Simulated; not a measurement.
Phonon-limited resistivity of MoW2 in the C11b ordering. Symmetry: I4/mmm, No. 139, tetragonal system. Conventional cell: a = 3.178 Å, b = 3.178 Å, c = 9.519 Å, α = 90.00°, β = 90.00°, γ = 90.00°. Nearest to Mo lie 8 W at 2.75 Å. Nearest to W lie 4 Mo at 2.75 Å and 4 W at 2.75 Å. Farther neighbours are not listed. The calculation used DFT PBE, scalar-relativistic, plane waves, PAW (and 1 further level or step), with cutoff 420 eV, 8×8×8 k-mesh, Methfessel-Paxton occupations, smearing width 0.2 eV, 12×12×12 scattering mesh, 2×2×2 q-mesh in one of its runs. The run is PBE, q 2×2×2, k 8×8×8, scattering 12×12×12. The coupling constant λ is 0.366, the log mean phonon energy ħω_log is 19.6 meV and the states at the Fermi level are 0.783 states/eV/spin/cell. The resistivity at 300 K is 6.50, 6.50, 6.38 μΩ cm (xx, yy, zz). The Drude plasma energy is 7.56, 7.56, 7.74 eV (xx, yy, zz). The resistivity times mean free path is 7.83, 7.83, 7.07 × 10⁻¹⁶ Ω m² (xx, yy, zz). The Hall coefficient at 300 K is 19 × 10⁻¹¹ m³/C, the change between its two finest scattering meshes is λ 2 %, resistivity at 300 K 16 % and the time of that run is 2.8 min. It took 10 runs, 34 min in all on 4 threads of Intel Xeon Platinum 8375C at 2.90GHz (Ice Lake), shared host (the runs of this entry). On the last rung that gave a resistivity at the base settings (q 2×2×2, k 8×8×8, scattering 12×12×12), MoW2 in the C11b ordering has λ = 0.37 and a phonon-limited resistivity of 6.46 μΩ cm at 300 K. The coupling constant from the curve is λ = 0.37; modes below 20.3 meV give half. The structure was built from a prototype and need not be the compound's stable phase. The program's warnings: phonon interpolation lacks quadrupole term. The resistivity is not converged: the component that moves most changes by 16 % between the two finest meshes at 300 K. No spin–orbit coupling, which matters for W. The structure is a hand-built model. In the run quoted no mode is imaginary at the wavevectors of the 2×2×2 mesh; wavevectors off that mesh are interpolated. Only scattering by harmonic phonons counts; impurities, grain boundaries and thermal expansion are left out. The structure was built by hand as an ordered model, and its stability against other phases was not tested.

```xyz
3
Lattice="3.1777 0.0000 0.0000 0.0000 3.1777 0.0000 1.5889 1.5889 4.7596" Properties=species:S:1:pos:R:3 pbc="T T T"
Mo    0.0000    0.0000    0.0000
W     3.1777    3.1777    3.1749
W     1.5889    1.5889    1.5846
```

[Logs are printed without paths, hosts, clocks, repeated set-up lines and the standing remarks that a program may print on its own settings, such as how far it seeks lower states.]

[Hosts, paths, dates, database ids (printed as entryN), source tags and the programs' standing remarks are cut or masked in the printed files.]
